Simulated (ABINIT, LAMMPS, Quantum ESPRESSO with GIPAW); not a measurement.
# What 17O NMR sees in a model aluminosilicate glass

The model is an aluminosilicate glass of 44 atoms, Si8Al8O28, relaxed by DFT.

```csv
atom,surroundings,mean bond (Å),bridge angle (°)
O17,bridging Si-O-Si,1.648,158
O18,bridging Al-O-Si,1.679,146
O19,O on 3 (AlAlSi),1.838,-
O20,bridging Si-O-Si,1.667,144
O21,O on 3 (AlAlSi),1.803,-
O22,O on 3 (AlAlSi),1.815,-
O23,bridging Si-O-Si,1.617,156
O24,O on 3 (AlSiSi),1.795,-
O25,bridging Al-O-Si,1.688,110
O26,bridging Al-O-Si,1.680,132
O27,bridging Al-O-Si,1.681,144
O28,O on 3 (AlAlAl),1.868,-
O29,O on 3 (AlAlSi),1.817,-
O30,bridging Al-O-Si,1.682,128
O31,bridging Al-O-Si,1.691,171
O32,O on 3 (AlAlAl),1.809,-
O33,bridging Al-O-Al,1.681,138
O34,bridging Al-O-Si,1.648,127
O35,O on 3 (AlSiSi),1.780,-
O36,O on 3 (AlAlAl),1.789,-
O37,bridging Al-O-Si,1.669,135
O38,bridging Si-O-Si,1.629,163
O39,bridging Al-O-Si,1.655,180
O40,bridging Al-O-Si,1.662,151
O41,bridging Si-O-Si,1.657,129
O42,bridging Al-O-Si,1.672,171
O43,bridging Si-O-Si,1.606,159
O44,O on 3 (AlAlSi),1.912,-
```

**Question.** What NMR parameters does DFT with PBE give for these sites (GIPAW shieldings, PAW field gradients)?

Reference lines, from the same functional and files: 17O: δ = (262.7 − σ) / 1.179, zero at liquid water, fitted to 6 measured sites in Al2O3, Li2SO4·H2O, MgO and SiO2, with a scatter of 5.2 ppm (standard error over the points kept). Those crystals were relaxed in atoms and cell by pw.x. The σ that goes into the line is σ_iso plus the shape term of a spherical sample, 7.6 ppm here.

σ_iso holds no macroscopic shape term. C_Q is for 17O.

```csv
atom,σ_iso (ppm),δ_iso (ppm),C_Q (MHz),η_Q
O17,202.5,44.6,-6.14,0.05
O18,213.2,35.5,-4.40,0.22
O19,184.0,60.3,4.06,0.66
O20,171.6,70.7,-5.96,0.16
O21,185.2,59.2,4.59,0.61
O22,189.9,55.3,3.36,0.93
O23,208.1,39.8,-5.40,0.22
O24,175.9,67.1,4.75,0.51
O25,187.5,57.3,3.02,1.00
O26,199.7,47.0,-3.36,0.27
O27,201.9,45.1,-4.37,0.17
O28,194.7,51.2,3.09,0.79
O29,202.8,44.3,4.25,0.58
O30,189.4,55.7,-3.99,0.19
O31,212.8,35.8,-5.12,0.16
O32,209.9,38.3,2.44,0.61
O33,213.5,35.2,-2.38,0.19
O34,206.5,41.1,-3.16,0.51
O35,172.6,69.9,-4.84,0.80
O36,209.5,38.6,2.51,0.21
O37,201.8,45.2,-4.00,0.26
O38,206.7,41.0,-5.81,0.09
O39,213.7,35.0,-4.79,0.09
O40,197.0,49.3,-4.29,0.33
O41,177.4,65.9,-5.23,0.27
O42,219.7,30.0,-4.99,0.18
O43,208.9,39.1,-5.40,0.19
O44,177.1,66.1,3.93,0.91
```

Al-O-Si bridges have a mean P_Q of 4.2 MHz and Si-O-Si bridges 5.7 MHz, the drop that parts them in ¹⁷O MQMAS. Over the 11 sites of class bridging Al-O-Si, δ_iso falls with the mean bridging angle, by 0.32 ppm for each degree (correlation -0.80). The shares of structural units belong to this one small cell, cooled at 100 K/ps, and are not those of a real glass. In tests on quartz and corundum these datasets gave field gradients at O and Al 7 to 9 % below those of a second PAW code. The response used a single k-point, (¼, ¼, ¼). In tests on three oxide cells of about 25 atoms that left errors of 1 to 3.5 ppm on Si and Al, under 1 ppm on B, Li and H and 5 to 12 ppm on O (r.m.s., against a shifted 2×2×2 mesh); other nuclei were not tested. Spans missed by up to 10 ppm on Si and Al and by tens of ppm on O, so none are given for anions. The reference line of 17O has a scatter of 5.2 ppm.

Source: calculation with ABINIT and Quantum ESPRESSO with GIPAW.

Wall times in the study that this comes from, which may hold more runs than are used here (PBE, Al2Si2O7, 44 atoms), all on 4 MPI ranks of Arm Neoverse V2, shared host:

| program | run | k-mesh | cutoff | wall time |
| --- | --- | --- | --- | --- |
| Quantum ESPRESSO's pw.x | SCF | 1×1×1 | 50 Ry | 3.7 min |
| Quantum ESPRESSO's gipaw.x | NMR shieldings | 1×1×1 | 50 Ry | 22 min |

Each time is that of one step. Some steps read the files of earlier runs, which need not all be listed here.

[Logs are printed without paths, hosts, clocks, repeated set-up lines and the standing remarks that a program may print on its own settings, such as how far it seeks lower states.]

[Hosts, paths, dates, database ids (printed as entryN), source tags and the programs' standing remarks are cut or masked in the printed files.]

[Where a shifted k mesh is named, it is that of the shielding runs; field gradients and relaxations by the unnamed code can have run on the unshifted mesh.]

[This study's Quantum ESPRESSO runs used a patched development version (8.0dev).]
